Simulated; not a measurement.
# Simulated STM of Rh(110)-(1x3)-Mn surface alloy, part 3 of 5

Aim: Tersoff-Hamann images and vacuum spectra of Rh(110)-(1x3)-Mn surface alloy.

Plane-wave DFT, PBE, built-in PAW (the session's first sound run).

So far, work function, upper face (eV): step 2 (relaxation) 4.37.

### Step 3. Band densities for the images (continued)

Level of this step: plane-wave DFT, PBE, built-in PAW; Tersoff-Hamann images.

Band density in the ca plane at fractional y = 0.000, with atoms of Rh and Mn within 0.2 Å of it.

Ten steps, logarithmic in the rise over the least value, from '0' (0.00 Å⁻³) to '9' (0.63 Å⁻³), each cell a mean:
```
00000147899621368752148998531000000000000000
00000135666410245542025666531000000000000000
00000122321111112211111233210000000000000000
00000011111122110011111111100000000000000000
00000111211111110011111110000000000000000000
00000134443211123321111111100000000000000000
00001246888621246642113554210000000000000000
00001357999731478764226886310000000000000000
00001257999731467754225775310000000000000000
00001245666410235532111332110000000000000000
00000123322111111111111111000000000000000000
00000011111122110011111111000000000000000000
00000011111111111111111112110000000000000000
00000123433201123321012344321000000000000000
00000146778521357652137888531000000000000000
00000136899621468752147998531000000000000000
00000247999621368752148998531000000000000000
00000135666410245532025666421000000000000000
00000122321111111211111223210000000000000000
00000011110111110011211111100000000000000000
00000011110111110111111111110000000000000000
00000124433100123321112344321000000000000000
00000246878520357642137877531000000000000000
00000146899621468752147998531000000000000000
```
Columns run along c (16.0 Å, from fractional 0.23 to 0.94 of the cell), rows up along a (11.4 Å). Atoms in or near the plane, at fractional coordinates: Rh at (0.37, 0.00), Rh at (0.37, 0.33), Rh at (0.37, 0.67), Rh at (0.49, 0.00), Rh at (0.49, 0.33), Rh at (0.49, 0.67), Rh at (0.61, 0.00), Rh at (0.61, 0.33), Mn at (0.61, 0.67).

By hand: a state at energy E under a flat barrier decays with κ = 0.512 √(barrier in eV) Å⁻¹. For the window at +0.05 V the mean barrier is 4.37 − (+0.03) = 4.34 eV, so κ = 1.07 Å⁻¹ for states at the zone centre; the fit gives 1.15 Å⁻¹. It is larger, as for states with momentum along the surface, which decay faster.

Over the biases and setpoints the corrugation runs from 0.23 to 0.50 Å.

### Step 4. Another functional: hamiltonian.xc = "lda"

This step: plane-wave DFT, LDA, built-in PAW; Tersoff-Hamann images, but for the change named below.

The geometry is kept and the functional is LDA; other changes against the main runs: but for the change named below files.

input.yaml reads:

```yaml
crystal:
  lattice:
    - [11.4, 0.0, 0.0]
    - [0.0, 2.6870057685, 0.0]
    - [0.0, 0.0, 22.674011537]
  atoms:
    - { symbol: Rh, position: [1.7e-09, 0.0, 0.374878525] }
    - { symbol: Rh, position: [0.3333333317, 0.0, 0.374878525] }
    - { symbol: Rh, position: [0.6666666667, 0.0, 0.374878525] }
    - { symbol: Rh, position: [0.1666666667, 0.5, 0.4341315108] }
    - { symbol: Rh, position: [0.5000000017, 0.5, 0.4341315108] }
    - { symbol: Rh, position: [0.8333333317, 0.5, 0.4341315108] }
    - { symbol: Rh, position: [0.0001298589, 0.0, 0.4915868864] }
    - { symbol: Rh, position: [0.3332034744, 0.0, 0.4915868864] }
    - { symbol: Rh, position: [0.6666666667, 0.0, 0.4923353459] }
    - { symbol: Rh, position: [0.1666666667, 0.5, 0.5559940945] }
    - { symbol: Rh, position: [0.5038692779, 0.5, 0.5574279023] }
    - { symbol: Rh, position: [0.8294640555, 0.5, 0.5574279023] }
    - { symbol: Rh, position: [-0.0010178659, 0.0, 0.6077581772] }
    - { symbol: Rh, position: [0.3343511993, 0.0, 0.6077581772] }
    - { symbol: Mn, position: [0.6666666667, 0.0, 0.6072051896], spin: 3.5 }
magnetization:
  spin_polarized: true
kpoints:
  mp_grid: { grid: [6, 22, 1] }
hamiltonian:
  xc: lda
scf:
  occupations: { method: fermi_dirac, width: 0.05 }
  convergence: { dr2_threshold: 1.0e-09 }
  n_extra_bands: 30
efield:
  axis: 3
  dipole_correction: true
  ramp_position: 0.97
  ramp_width: 0.06
output:
  band_densities: [{ e_range: [-0.4, 0] }, { e_range: [0, 0.4] }]
  write_potential: true
  write_density: true
  volumetric_format: npy
```

On the command line:

```console
dft run input.yaml --threads 8 --pin off --max-ram 12288MiB --backend cpu --events-out ev --progress --plain --runs-dir out
```

Numbers of over 12 decimals in the logs are rounded to 6 here.

What it wrote:

```text
[...]
Crystal: 15 atoms, lattice volume = 694.547 Å³
Basis set: ecut = 420 eV, 13661 PW (Γ)
Bands: 157, of which v1, the nominal top of the filled ones, is band 127 counted from 1 (126 counted from 0)
Symmetry: 4 space group operations
k-points: 48 of 132
[...]
Starting moments: Σ|m| = 3.5 μB on 1 of 15 sites
[...]
SCF iter   1: F=—  HF=-91738.569197 eV  |F-HF|=—  |Δ(HF+E_count)|=         —  Δρ=3.23e-2 (↑3.23e-2 ↓3.19e-2)  dr2=4.10e1  dr2_m=1.47e-1  M=3.463 μB ∫|m|=4.143 μB  β_m=1.00  ethr=3.10e-3  p=-0.000 e·Å  D=-4.18e-6 V/Å  ΔV_dip=0.00 eV  dr2_dipole=1.09e0  V_vac-E_F(+/−)=6.00/6.00 eV  ⟨swp⟩=8.3  Hψ=66296  notcnv=0  defer=380
[...]
SCF iter  19: F=-91730.164277 eV  HF=-91730.164277 eV  |F-HF|=2.76e-10  |Δ(HF+E_count)|=   5.65e-8  Δρ=1.83e-8 (↑1.72e-8 ↓1.83e-8)  dr2=1.73e-11  dr2_m=4.05e-13  M=2.729 μB ∫|m|=5.099 μB  ethr=1.00e-12  p=0.031 e·Å  D=8.13e-3 V/Å  ΔV_dip=-0.18 eV  dr2_dipole=2.02e-12  V_vac-E_F(+/−)=4.73/4.92 eV  ⟨swp⟩=3.2  Hψ=39037  notcnv=0
SCF 1 converged in 19 iterations: F = -91730.164277 eV  dr2 = 1.73e-11
[...]
SCF converged after 19 iterations
Magnetization: 2.7293 μB (127.8647 up, 125.1353 down)
Absolute magnetization: 5.0919 μB (∫|ρ↑−ρ↓|, with the PAW one-centre terms)
[...]
Per-site moments (μB) at R_I (Å): [(0.020132, 1.091577), (0.020132, 1.091577), (-0.335024, 1.098577), (0.032714, 1.099645), (-0.067307, 1.100515), (-0.067307, 1.100515), (-0.055393, 1.086567), (-0.055393, 1.086567), (-0.108391, 1.074381), (-0.057660, 1.078575), (-0.060871, 1.053546), (-0.060871, 1.053546), (-0.071563, 1.078575), (-0.071563, 1.078575), (3.426717, 1.053546)]
Free energy (F): -91730.164277 eV
[...]
Internal energy: -91729.942253 eV  (E = F + TS)
E sigma→0 (E₀):  -91730.053265 eV
Entropy (-TS):   -0.222024 eV (-14.802 meV/atom)
Fermi energy:    3.015526 eV
Dipole field:    D = 0.008128 V/Å  (p = 0.031196 e·Å, saw-weighted, corrected)
Work function:   Φ+ = 4.7349 eV   Φ− = 4.9192 eV
[...]
--- Band table (eV; the first three rows and the last of 96) ---
  k-point 0 ↑: bands = [... 123 lower, 2.4304, 2.5229, 2.7266, 2.7558, 2.7900, 2.8167, 3.0440, 3.0596, ... 26 higher]
  k-point 1 ↑: bands = [... 123 lower, 2.4405, 2.5458, 2.6693, 2.6743, 2.8755, 2.8792, 2.9467, 3.0665, ... 26 higher]
  k-point 2 ↑: bands = [... 123 lower, 2.5138, 2.5604, 2.6085, 2.6216, 2.7952, 2.8601, 2.9457, 3.0315, ... 26 higher]
  k-point 47 ↓: bands = [... 123 lower, 3.6586, 3.6885, 3.6900, 3.7085, 3.7206, 3.7775, 3.7798, 3.7883, ... 26 higher]
--- Band densities, each state counted as filled ---
  window                                       electrons  max residual (eV)  cut levels
  e_range: [-0.4, 0]                 5.333333 + 5.287879             2.3e-6           0
  e_range: [0, 0.4]                  5.257576 + 4.734848             9.8e-6           0
```

Run time: 13 min. Hardware: 8 threads of Arm Neoverse N1, shared host; peak memory 11 GiB.

Numbers from this step:

```yaml
energy_at_zero_smearing: -91730.0533 eV
total_moment: 2.729 μB
work_function_upper_face: 4.735 eV
work_function_lower_face: 4.919 eV
dipole_along_the_normal: 0.03120 e·Å
decay_constant_at_minus_0p4_v: 1.226 Å⁻¹
decay_constant_at_plus_0p4_v: 1.125 Å⁻¹
step_between_the_vacuum_levels: -0.1843 eV
```

Tip height over the top atom over a1 and a2. Constant current at the density 2.801e-05 e/Å^3, sample bias -0.4 V.

Values in Å, 12 rows by 16 columns, each cell a mean:
```
3.62 3.56 3.47 3.48 3.57 3.63 3.59 3.47 3.36 3.40 3.49 3.47 3.37 3.38 3.52 3.61
3.62 3.56 3.46 3.47 3.57 3.62 3.59 3.46 3.35 3.40 3.48 3.46 3.37 3.38 3.51 3.61
3.62 3.55 3.45 3.46 3.56 3.62 3.58 3.45 3.34 3.40 3.48 3.46 3.36 3.37 3.50 3.61
3.61 3.54 3.44 3.45 3.56 3.62 3.58 3.44 3.34 3.39 3.48 3.46 3.36 3.36 3.50 3.60
3.61 3.54 3.43 3.44 3.55 3.61 3.57 3.43 3.33 3.39 3.47 3.45 3.35 3.35 3.49 3.60
3.61 3.53 3.42 3.43 3.55 3.61 3.57 3.43 3.33 3.39 3.47 3.45 3.35 3.35 3.48 3.60
3.61 3.53 3.43 3.44 3.55 3.61 3.57 3.43 3.33 3.39 3.47 3.45 3.35 3.35 3.49 3.60
3.61 3.54 3.43 3.44 3.56 3.61 3.58 3.44 3.33 3.39 3.48 3.45 3.36 3.35 3.49 3.60
3.62 3.55 3.45 3.46 3.56 3.62 3.58 3.45 3.34 3.39 3.48 3.46 3.36 3.36 3.50 3.60
3.62 3.55 3.46 3.47 3.57 3.62 3.59 3.46 3.35 3.40 3.48 3.46 3.37 3.37 3.51 3.61
3.62 3.56 3.47 3.48 3.57 3.62 3.59 3.46 3.36 3.40 3.49 3.47 3.37 3.38 3.52 3.61
3.62 3.56 3.47 3.48 3.57 3.63 3.59 3.47 3.36 3.40 3.49 3.47 3.37 3.38 3.52 3.61
```
Columns: a1 from 0 to 0.975; rows upwards: a2 from 0 to 0.944.

Tip height over the top atom over a1 and a2. Constant current at the density 2.953e-05 e/Å^3, sample bias -0.4 V, tip polarisation 0.4 along the up spin.

Values in Å, 12 rows by 16 columns, each cell a mean:
```
3.62 3.56 3.46 3.47 3.58 3.62 3.58 3.44 3.34 3.43 3.53 3.51 3.39 3.36 3.49 3.60
3.62 3.56 3.46 3.47 3.57 3.62 3.57 3.43 3.34 3.43 3.53 3.50 3.38 3.35 3.49 3.60
3.62 3.55 3.45 3.46 3.57 3.62 3.57 3.42 3.33 3.42 3.52 3.50 3.38 3.34 3.48 3.60
3.61 3.54 3.43 3.45 3.56 3.61 3.56 3.41 3.32 3.41 3.52 3.49 3.37 3.33 3.47 3.59
3.61 3.54 3.42 3.44 3.55 3.61 3.56 3.40 3.31 3.41 3.51 3.49 3.36 3.32 3.46 3.59
3.61 3.54 3.42 3.43 3.55 3.61 3.56 3.40 3.31 3.41 3.51 3.48 3.36 3.32 3.46 3.59
3.61 3.54 3.42 3.43 3.55 3.61 3.56 3.40 3.31 3.41 3.51 3.49 3.36 3.32 3.46 3.59
3.61 3.54 3.43 3.44 3.56 3.61 3.56 3.41 3.32 3.41 3.51 3.49 3.37 3.33 3.47 3.59
3.62 3.55 3.44 3.45 3.56 3.62 3.57 3.42 3.33 3.42 3.52 3.50 3.38 3.34 3.48 3.59
3.62 3.55 3.45 3.46 3.57 3.62 3.57 3.43 3.34 3.42 3.52 3.50 3.38 3.35 3.48 3.60
3.62 3.56 3.46 3.47 3.57 3.62 3.58 3.44 3.34 3.43 3.53 3.51 3.39 3.36 3.49 3.60
3.63 3.56 3.47 3.47 3.58 3.63 3.58 3.44 3.35 3.43 3.53 3.51 3.39 3.36 3.49 3.60
```
Columns: a1 from 0 to 0.975; rows upwards: a2 from 0 to 0.944.

Tip height over the top atom over a1 and a2. Constant current at the density 5.010e-05 e/Å^3, sample bias +0.4 V.

Ten even steps from '_' (3.17 Å) to '@' (3.62 Å):
```
@@%%**--....--**%%@@@@@@%%****##%%@@@@@@##****##%%@@@@
@@%%**--....--**%%@@@@@@%%****##%%@@@@@@##****##%%@@@@
@@%%**--....--**%%@@@@@@##****##%%@@@@@@##****##%%@@@@
@@%%++--____--**%%@@@@%%##****##%%@@@@%%##****##%%@@@@
@@##++::____--++%%@@@@%%##****##%%@@@@%%##****##%%@@@@
%%##++::____::++##@@@@%%##****##%%@@@@%%##******%%@@@@
%%##++::____::++##%%@@%%##****##%%@@@@%%##******%%%%@@
%%##++::____::++##%%@@%%##****##%%@@@@%%##******##%%@@
%%##++::____::++##%%@@%%##****##%%@@@@%%##******##%%@@
%%##++::____::++##%%@@%%##****##%%@@@@%%##******##%%@@
%%##++::____::++##%%@@%%##****##%%@@@@%%##******%%%%@@
%%##++::____::++##@@@@%%##****##%%@@@@%%##******%%@@@@
@@##++::____--++%%@@@@%%##****##%%@@@@%%##****##%%@@@@
@@%%++--____--**%%@@@@%%##****##%%@@@@%%##****##%%@@@@
@@%%**--....--**%%@@@@@@##****##%%@@@@@@##****##%%@@@@
@@%%**--....--**%%@@@@@@%%****##%%@@@@@@##****##%%@@@@
@@%%**--....--**%%@@@@@@%%****##%%@@@@@@##****##%%@@@@
@@%%**--....--**%%@@@@@@%%****##%%@@@@@@##****##%%@@@@
```
Columns: a1 from 0 to 0.975; rows upwards: a2 from 0 to 0.944.

Tip height over the top atom over a1 and a2. Constant current at the density 5.567e-05 e/Å^3, sample bias +0.4 V, tip polarisation 0.4 along the up spin.

Ten even steps from '_' (3.15 Å) to '@' (3.65 Å):
```
%%##++--....--++##%%%%%%##****##%%@@@@@@%%##**####%%%%
%%##++--....--++##%%%%%%##****##%%@@@@@@%%##****##%%%%
%%##++::__..--++##%%%%%%##****##%%@@@@@@%%##****##%%%%
%%##++::____::++##%%%%%%##****##%%@@@@@@%%##****##%%%%
%%**++::____::++##%%%%%%##****##%%@@@@@@%%******##%%%%
##**==::____::++**%%%%####****##%%@@@@@@%%******##%%%%
##**==::____::==**##%%##******##%%@@@@@@%%******##%%%%
##**==::____::==**##%%##******##%%@@@@@@%%******####%%
##**==::____::==**##%%##******##%%@@@@@@%%******####%%
##**==::____::==**##%%##******##%%@@@@@@%%******####%%
##**==::____::==**##%%##******##%%@@@@@@%%******##%%%%
##**==::____::++**%%%%####****##%%@@@@@@%%******##%%%%
%%**++::____::++##%%%%%%##****##%%@@@@@@%%******##%%%%
%%##++::____::++##%%%%%%##****##%%@@@@@@%%##****##%%%%
%%##++::__..--++##%%%%%%##****##%%@@@@@@%%##****##%%%%
%%##++--....--++##%%%%%%##****##%%@@@@@@%%##****##%%%%
%%##++--....--++##%%%%%%##****##%%@@@@@@%%##**####%%%%
%%##++--....--++##%%%%%%##****##%%@@@@@@%%##**####%%%%
```
Columns: a1 from 0 to 0.975; rows upwards: a2 from 0 to 0.944.

Site moment by atom:

| atom | site moment (μB) |
| --- | --- |
| Rh1 | 0.02 |
| Rh2 | 0.02 |
| Rh3 | -0.34 |
| Rh4 | 0.03 |
| Rh5 | -0.07 |
| Rh6 | -0.07 |
| Rh7 | -0.06 |
| Rh8 | -0.06 |
| Rh9 | -0.11 |
| Rh10 | -0.06 |
| Rh11 | -0.06 |
| Rh12 | -0.06 |
| Rh13 | -0.07 |
| Rh14 | -0.07 |
| Mn15 | 3.43 |

The work function comes to 4.73 eV, +0.37 eV from the first level.

[end of part 3 of 5]

[Logs are printed without paths, hosts, clocks, repeated set-up lines and the standing remarks that a program may print on its own settings, such as how far it seeks lower states.]

[Hosts, paths, dates, database ids (printed as entryN), source tags and the programs' standing remarks are cut or masked in the printed files.]
